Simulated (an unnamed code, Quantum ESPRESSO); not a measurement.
**Quantum ESPRESSO and the unnamed code on the carriers of LaScSe3 (invented, perovskite type)**

How far can the band-edge numbers of LaScSe3 (invented, perovskite type) be trusted? Compute them twice, with different programs.

Method: DFT PBE, scalar-relativistic, plane waves, GBRV ultrasoft pseudopotentials, in the first sound run; inputs show where later runs differ, in Quantum ESPRESSO 7.5 and the unnamed code.

### Step 1. The starting structure

It takes space group Pm-3m (No. 221, cubic). Conventional cell: a = 5.117 Å, b = 5.117 Å, c = 5.117 Å, α = 90.00°, β = 90.00°, γ = 90.00°. La has 12 Se at 3.62 Å nearest. Nearest to Sc lie 6 Se at 2.56 Å. Se has 2 Sc at 2.56 Å and 4 La at 3.62 Å nearest. Farther neighbours and most contacts between anions are not listed.

### Step 2. Ground state, Quantum ESPRESSO

The self-consistent density of the unstrained cell, on which its band runs build.

Input file scf.in:

```
 &control
    calculation='scf',
    prefix='x',
    outdir='./tmp',
    pseudo_dir='./pseudo',
    tprnfor=.true.,
    tstress=.true.,
 /
 &system
    ibrav=0,
    nat=5,
    ntyp=3,
    ecutwfc=40.0,
    ecutrho=240.0,
    occupations='fixed',
    nbnd=22,
 /
 &electrons
    conv_thr=1.0d-12,
    mixing_beta=0.7,
    electron_maxstep=100,
 /
ATOMIC_SPECIES
 La    138.9055  La.upf
 Sc     44.9559  Sc.upf
 Se     78.9710  Se.upf
CELL_PARAMETERS angstrom
     5.116655053    0.000000000    0.000000000
     0.000000000    5.116655053    0.000000000
     0.000000000    0.000000000    5.116655053
ATOMIC_POSITIONS crystal
 La     0.000000000   0.000000000   0.000000000
 Sc     0.500000000   0.500000000   0.500000000
 Se     0.500000000   0.500000000   0.000000000
 Se     0.500000000   0.000000000   0.500000000
 Se     0.000000000   0.500000000   0.500000000
K_POINTS automatic
 6 6 6 0 0 0
```

Started as:

```sh
> OMP_NUM_THREADS=1 mpirun -n 4 pw.x -nk 4 -in scf.in > scf.out
```

Log:

```text
Program PWSCF v.7.5

     This program is part of the open-source Quantum ESPRESSO suite
     for quantum simulation of materials; please cite
         "P. Giannozzi et al., J. Phys.:Condens. Matter 21 395502 (2009);
         "P. Giannozzi et al., J. Phys.:Condens. Matter 29 465901 (2017);
         "P. Giannozzi et al., J. Chem. Phys. 152 154105 (2020);
     in publications or presentations arising from this work. More details at

     Message from routine setup:
     using ibrav=0 with symmetry is DISCOURAGED, use correct ibrav instead

     G-vector sticks info
     --------------------
     sticks:   dense  smooth     PW     G-vecs:    dense   smooth      PW
     Sum        1781    1201    349                56667    31031    4945

     Using Slab Decomposition

     bravais-lattice index     =            0
     lattice parameter (alat)  =       9.6691  a.u.
     unit-cell volume          =     903.9721 (a.u.)^3
     number of atoms/cell      =            5
     number of atomic types    =            3
     number of electrons       =        40.00
     number of Kohn-Sham states=           22
     kinetic-energy cutoff     =      40.0000  Ry
     charge density cutoff     =     240.0000  Ry
     scf convergence threshold =      1.0E-12
     mixing beta               =       0.7000
     number of iterations used =            8  plain     mixing
     Exchange-correlation= SLA  PW   PBE  PBE
                           (   1   4   3   4   0   0   0)

     celldm(1)=   9.669077  celldm(2)=   0.000000  celldm(3)=   0.000000
     celldm(4)=   0.000000  celldm(5)=   0.000000  celldm(6)=   0.000000

     crystal axes: (cart. coord. in units of alat)
               a(1) = (   1.000000   0.000000   0.000000 )
               a(2) = (   0.000000   1.000000   0.000000 )
               a(3) = (   0.000000   0.000000   1.000000 )

     reciprocal axes: (cart. coord. in units 2 pi/alat)
               b(1) = (  1.000000  0.000000  0.000000 )
               b(2) = (  0.000000  1.000000  0.000000 )
               b(3) = (  0.000000  0.000000  1.000000 )

     PseudoPot. # 1 for La read from file:
     ./pseudo/La.upf
     Pseudo is Ultrasoft + core correction, Zval = 11.0
     Using radial grid of  995 points,  8 beta functions with:
                l(1) =   0
                l(2) =   0
                l(3) =   1
                l(4) =   1
                l(5) =   2
                l(6) =   2
                l(7) =   3
                l(8) =   3
     Q(r) pseudized with  8 coefficients,  rinner =    1.700   1.700   1.700
                                                       1.700   1.700   1.700
                                                       1.700

     PseudoPot. # 2 for Sc read from file:
     ./pseudo/Sc.upf
     Pseudo is Ultrasoft + core correction, Zval = 11.0
     Using radial grid of  849 points,  6 beta functions with:
                l(1) =   0
                l(2) =   0
                l(3) =   1
                l(4) =   1
                l(5) =   2
                l(6) =   2
     Q(r) pseudized with  6 coefficients,  rinner =    1.200   1.200   1.200
                                                       1.200   1.200

     PseudoPot. # 3 for Se read from file:
     ./pseudo/Se.upf
     Pseudo is Ultrasoft + core correction, Zval =  6.0
     Using radial grid of  877 points,  6 beta functions with:
                l(1) =   0
                l(2) =   0
                l(3) =   1
                l(4) =   1
                l(5) =   2
                l(6) =   2
     Q(r) pseudized with  8 coefficients,  rinner =    1.300   1.300   1.300
                                                       1.300   1.300

     atomic species   valence    mass     pseudopotential
     La               11.00   138.90550     La( 1.00)
     Sc               11.00    44.95590     Sc( 1.00)
     Se                6.00    78.97100     Se( 1.00)

     48 Sym. Ops., with inversion, found

   Cartesian axes

     site n.     atom                  positions (alat units)
         1        La     tau(   1) = (   0.0000000   0.0000000   0.0000000  )
         2        Sc     tau(   2) = (   0.5000000   0.5000000   0.5000000  )
         3        Se     tau(   3) = (   0.5000000   0.5000000   0.0000000  )
         4        Se     tau(   4) = (   0.5000000   0.0000000   0.5000000  )
         5        Se     tau(   5) = (   0.0000000   0.5000000   0.5000000  )

     number of k points=    20
                       cart. coord. in units 2pi/alat
        k(    1) = (   0.0000000   0.0000000   0.0000000), wk =   0.0092593
        k(    2) = (   0.0000000   0.0000000   0.1666667), wk =   0.0555556
        k(    3) = (   0.0000000   0.0000000   0.3333333), wk =   0.0555556
        k(    4) = (   0.0000000   0.0000000  -0.5000000), wk =   0.0277778
        k(    5) = (   0.0000000   0.1666667   0.1666667), wk =   0.1111111
        k(    6) = (   0.0000000   0.1666667   0.3333333), wk =   0.2222222
        k(    7) = (   0.0000000   0.1666667  -0.5000000), wk =   0.1111111
        k(    8) = (   0.0000000   0.3333333   0.3333333), wk =   0.1111111
        k(    9) = (   0.0000000   0.3333333  -0.5000000), wk =   0.1111111
        k(   10) = (   0.0000000  -0.5000000  -0.5000000), wk =   0.0277778
        k(   11) = (   0.1666667   0.1666667   0.1666667), wk =   0.0740741
        k(   12) = (   0.1666667   0.1666667   0.3333333), wk =   0.2222222
        k(   13) = (   0.1666667   0.1666667  -0.5000000), wk =   0.1111111
        k(   14) = (   0.1666667   0.3333333   0.3333333), wk =   0.2222222
        k(   15) = (   0.1666667   0.3333333  -0.5000000), wk =   0.2222222
        k(   16) = (   0.1666667  -0.5000000  -0.5000000), wk =   0.0555556
        k(   17) = (   0.3333333   0.3333333   0.3333333), wk =   0.0740741
        k(   18) = (   0.3333333   0.3333333  -0.5000000), wk =   0.1111111
        k(   19) = (   0.3333333  -0.5000000  -0.5000000), wk =   0.0555556
        k(   20) = (  -0.5000000  -0.5000000  -0.5000000), wk =   0.0092593

     Dense  grid:    56667 G-vectors     FFT dimensions: (  48,  48,  48)

     Smooth grid:    31031 G-vectors     FFT dimensions: (  40,  40,  40)

     Initial potential from superposition of free atoms

     starting charge      39.9653, renormalised to      40.0000

     negative rho (up, down):  7.130E-02 0.000E+00
     Starting wfcs are   45 randomized atomic wfcs

     per-process dynamical memory:    59.6 Mb

     Self-consistent Calculation

     iteration #  1     ecut=    40.00 Ry     beta= 0.70
     Davidson diagonalization with overlap
     ethr =  1.00E-02,  avg # of iterations =  1.4

[...]
Davidson diagonalization with overlap
     ethr =  4.90E-12,  avg # of iterations =  4.8

[...]
total energy              =    -328.25840087 Ry
     estimated scf accuracy    <          1.9E-10 Ry

     iteration # 34     ecut=    40.00 Ry     beta= 0.70
     Davidson diagonalization with overlap
     ethr =  4.79E-13,  avg # of iterations =  6.3

     negative rho (up, down):  4.524E-02 0.000E+00

     total energy              =    -328.25840087 Ry
     estimated scf accuracy    <          2.7E-10 Ry

     iteration # 35     ecut=    40.00 Ry     beta= 0.70
     Davidson diagonalization with overlap
     ethr =  4.79E-13,  avg # of iterations =  1.4

     negative rho (up, down):  4.524E-02 0.000E+00

     total energy              =    -328.25840087 Ry
     estimated scf accuracy    <          1.8E-10 Ry

     iteration # 36     ecut=    40.00 Ry     beta= 0.70
     Davidson diagonalization with overlap
     ethr =  4.55E-13,  avg # of iterations =  4.9

     negative rho (up, down):  4.524E-02 0.000E+00

     total energy              =    -328.25840087 Ry
     estimated scf accuracy    <          1.3E-11 Ry

     iteration # 37     ecut=    40.00 Ry     beta= 0.70
     Davidson diagonalization with overlap
     ethr =  1.00E-13,  avg # of iterations =  4.3

     negative rho (up, down):  4.524E-02 0.000E+00

     total energy              =    -328.25840087 Ry
     estimated scf accuracy    <          1.5E-11 Ry

     iteration # 38     ecut=    40.00 Ry     beta= 0.70
     Davidson diagonalization with overlap
     ethr =  1.00E-13,  avg # of iterations =  1.0

     negative rho (up, down):  4.524E-02 0.000E+00

     total energy              =    -328.25840087 Ry
     estimated scf accuracy    <          1.0E-11 Ry

     iteration # 39     ecut=    40.00 Ry     beta= 0.70
     Davidson diagonalization with overlap
     ethr =  1.00E-13,  avg # of iterations =  3.9

     negative rho (up, down):  4.524E-02 0.000E+00

     End of self-consistent calculation

          k = 0.0000 0.0000 0.0000 (  3887 PWs)   bands (ev):

   -41.1269 -26.0525 -19.8166 -19.8166 -19.8166  -9.5371  -9.5371  -9.5371
    -5.0759  -3.8127  -3.8127   4.5387   4.5387   4.5387   6.6929   6.6929
     6.6929   7.8936   7.8936   7.8936   8.7497   8.7498

          k = 0.0000 0.0000 0.1667 (  3855 PWs)   bands (ev):

   -41.1270 -26.0522 -19.8185 -19.8165 -19.8165  -9.5519  -9.5359  -9.5359
    -4.9791  -3.8412  -3.8046   4.4585   4.5720   4.5720   6.3450   6.3770
     6.3770   7.0911   7.6837   7.6837   8.8008   8.9539

          k = 0.0000 0.0000 0.3333 (  3864 PWs)   bands (ev):

   -41.1270 -26.0517 -19.8222 -19.8163 -19.8163  -9.5810  -9.5337  -9.5337
    -4.7445  -3.9407  -3.7884   4.4375   4.6584   4.6584   5.8639   5.8840
     5.8910   5.8910   7.4311   7.4311   8.8810   9.0220

          k = 0.0000 0.0000-0.5000 (  3868 PWs)   bands (ev):

   -41.1270 -26.0515 -19.8241 -19.8162 -19.8162  -9.5953  -9.5325  -9.5325
    -4.5817  -4.0367  -3.7803   4.6166   4.7194   4.7194   5.2097   5.6737
     5.6737   5.6751   7.3306   7.3306   8.9064   9.0312

          k = 0.0000 0.1667 0.1667 (  3868 PWs)   bands (ev):

   -41.1270 -26.0520 -19.8184 -19.8184 -19.8164  -9.5525  -9.5473  -9.5348
    -4.8876  -3.8437  -3.8203   4.2317   4.6139   4.7745   5.6967   6.1554
     6.6576   6.7459   7.3939   7.4264   8.9728   9.0318

          k = 0.0000 0.1667 0.3333 (  3866 PWs)   bands (ev):

   -41.1270 -26.0515 -19.8221 -19.8182 -19.8162  -9.5776  -9.5457  -9.5325
    -4.6670  -3.9244  -3.8140   4.1350   4.7226   4.9282   5.0239   5.7583
     5.9281   6.6706   7.0496   7.0891   9.0303   9.0410

          k = 0.0000 0.1667-0.5000 (  3874 PWs)   bands (ev):

   -41.1270 -26.0513 -19.8240 -19.8181 -19.8161  -9.5909  -9.5439  -9.5314
    -4.5152  -4.0099  -3.8075   4.3104   4.5293   4.8021   4.9977   5.5595
     5.5951   6.6789   6.8874   6.9182   9.0352   9.0445

          k = 0.0000 0.3333 0.3333 (  3846 PWs)   bands (ev):

   -41.1270 -26.0511 -19.8219 -19.8219 -19.8160  -9.5726  -9.5675  -9.5302
    -4.4845  -3.9014  -3.8807   3.8747   4.3496   4.8944   5.1724   5.5081
     5.9495   6.3481   6.4979   7.4358   9.0417   9.0595

          k = 0.0000 0.3333-0.5000 (  3874 PWs)   bands (ev):

[...]
5.8523   6.2514   6.2570   7.5682   9.0421   9.0623

          k = 0.0000-0.5000-0.5000 (  3900 PWs)   bands (ev):

[...]
5.8571   5.9994   5.9994   7.9018   9.0464   9.0464

          k = 0.1667 0.1667 0.1667 (  3845 PWs)   bands (ev):

[...]
6.1684   6.9729   7.3458   7.3458   8.9857   8.9857

          k = 0.1667 0.1667 0.3333 (  3853 PWs)   bands (ev):

[...]
5.9573   6.8979   6.9137   7.1693   9.0230   9.0634

          k = 0.1667 0.1667-0.5000 (  3850 PWs)   bands (ev):

[...]
6.2064   6.4863   6.7934   7.0938   9.0316   9.0708

          k = 0.1667 0.3333 0.3333 (  3864 PWs)   bands (ev):

[...]
5.5124   6.8339   6.8664   7.4586   9.0434   9.0464

          k = 0.1667 0.3333-0.5000 (  3868 PWs)   bands (ev):

[...]
5.6890   6.6063   6.8332   7.5918   9.0444   9.0561

          k = 0.1667-0.5000-0.5000 (  3876 PWs)   bands (ev):

[...]
5.6688   6.6502   6.6502   7.9322   9.0498   9.0499

          k = 0.3333 0.3333 0.3333 (  3884 PWs)   bands (ev):

   -41.1271 -26.0504 -19.8217 -19.8217 -19.8217  -9.5648  -9.5589  -9.5589
    -4.2509  -3.9181  -3.9181   3.5273   4.3625   4.5083   4.5083   5.4049
     5.4049   7.2649   7.2649   7.6292   9.0489   9.0489

          k = 0.3333 0.3333-0.5000 (  3862 PWs)   bands (ev):

   -41.1271 -26.0501 -19.8235 -19.8216 -19.8216  -9.5710  -9.5596  -9.5561
    -4.1433  -3.9568  -3.9236   3.4256   4.1237   4.3582   4.5354   5.4190
     5.4444   7.3362   7.3963   7.7372   9.0529   9.0571

          k = 0.3333-0.5000-0.5000 (  3868 PWs)   bands (ev):

   -41.1271 -26.0499 -19.8235 -19.8235 -19.8215  -9.5673  -9.5673  -9.5550
    -4.0469  -3.9573  -3.9573   3.2348   4.0584   4.3672   4.3672   5.3996
     5.4598   7.5554   7.5554   7.9925   9.0595   9.0596

          k =-0.5000-0.5000-0.5000 (  3840 PWs)   bands (ev):

   -41.1271 -26.0497 -19.8233 -19.8233 -19.8233  -9.5639  -9.5639  -9.5639
    -3.9670  -3.9670  -3.9670   3.0142   4.2132   4.2132   4.2132   5.4056
     5.4056   8.0224   8.0224   8.0224   9.0659   9.0659

     highest occupied, lowest unoccupied level (ev):     8.0224    8.7497

!    total energy              =    -328.25840087 Ry
     estimated scf accuracy    <          4.0E-13 Ry

     The total energy is the sum of the following terms:
     one-electron contribution =     -56.07083508 Ry
     hartree contribution      =      43.28196185 Ry
     xc contribution           =    -151.89496537 Ry
     ewald contribution        =    -163.57456227 Ry

     convergence has been achieved in  39 iterations

     negative rho (up, down):  4.524E-02 0.000E+00

     Forces acting on atoms (cartesian axes, Ry/au):

     atom    1 type  1   force =     0.00000000    0.00000000    0.00000000
     atom    2 type  2   force =     0.00000000    0.00000000    0.00000000
     atom    3 type  3   force =     0.00000000    0.00000000    0.00000000
     atom    4 type  3   force =     0.00000000    0.00000000    0.00000000
     atom    5 type  3   force =     0.00000000    0.00000000    0.00000000

     Total force =     0.000000     Total SCF correction =     0.000000

     Computing stress (Cartesian axis) and pressure

     negative rho (up, down):  4.524E-02 0.000E+00
          total   stress  (Ry/bohr**3)                   (kbar)     P=       -0.38
  -0.00000260   0.00000000   0.00000000           -0.38        0.00        0.00
   0.00000000  -0.00000260   0.00000000            0.00       -0.38        0.00
   0.00000000   0.00000000  -0.00000260            0.00        0.00       -0.38

     Writing all to output data dir ./tmp/x.save/ :
     XML data file, charge density, pseudopotentials, collected wavefunctions

   JOB DONE.
```

Elapsed: 49 s, on 4 MPI ranks of Intel Xeon Platinum 8488C (Sapphire Rapids), shared host; peak memory 0.23 GiB; 3.3 min of CPU time.

Numbers from this step:

| Quantity | Value |
| --- | --- |
| free energy | -4466.1831 eV |
| energy per atom | -893.2366 eV |
| volume per atom | 26.79 Å³ |
| pressure | -0.038 GPa |
| gap on the ground-state mesh | 0.7273 eV |

At this level the gap is 0.73 eV on the k-mesh of the self-consistent run, which can miss the band edges.

[end of part 1 of 5]

[Launcher and loader lines and one remark on files are left out of these logs.]

[Logs are printed without paths, hosts, clocks, repeated set-up lines and the standing remarks that a program may print on its own settings, such as how far it seeks lower states.]

[Hosts, paths, dates, database ids (printed as entryN), source tags and the programs' standing remarks are cut or masked in the printed files.]
